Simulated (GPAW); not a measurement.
```
! title: A 9-layer slab of Pb(110): work function by functional and basis
! method: GPAW, PAW setups; slab in vacuum (and 2 further levels or steps)
! program: GPAW 26.7.0
! settings of one run: mode pw, cutoff 400 eV, PBE, k mesh (7, 9), fermi-dirac smearing, smearing width 0.1 eV, nbands 200, dipole on, probe 6.8 Å
! cost: 9 runs, 5.3 h in all on 1 thread of Arm Neoverse V2, shared host (the runs of this entry)
! notes: The in-plane lattice was kept as typed, which isn’t the functional’s own and leaves some strain; spin-orbit coupling and temperature are left out.
! work function, upper and lower face: 3.689 and 3.626 eV
! dipole along the normal: -0.00578 e Å
CELL_PARAMETERS angstrom
4.95000 0.00000 0.00000
0.00000 3.50018 0.00000
0.00000 0.00000 32.00071
ATOMIC_POSITIONS crystal
Pb 0.00000 0.00000 0.28124
Pb 0.50000 0.50000 0.33593
Pb 0.00000 0.00000 0.39062
Pb 0.50000 0.50000 0.44531
Pb 0.00000 0.00000 0.50320
Pb 0.50000 0.50000 0.56130
Pb 0.00000 0.00000 0.61576
Pb 0.50000 0.50000 0.67354
Pb 0.00000 0.00000 0.71994
```

[Logs are printed without paths, hosts, clocks, repeated set-up lines and the standing remarks that a program may print on its own settings, such as how far it seeks lower states.]

[Hosts, paths, dates, database ids (printed as entryN), source tags and the programs' standing remarks are cut or masked in the printed files.]
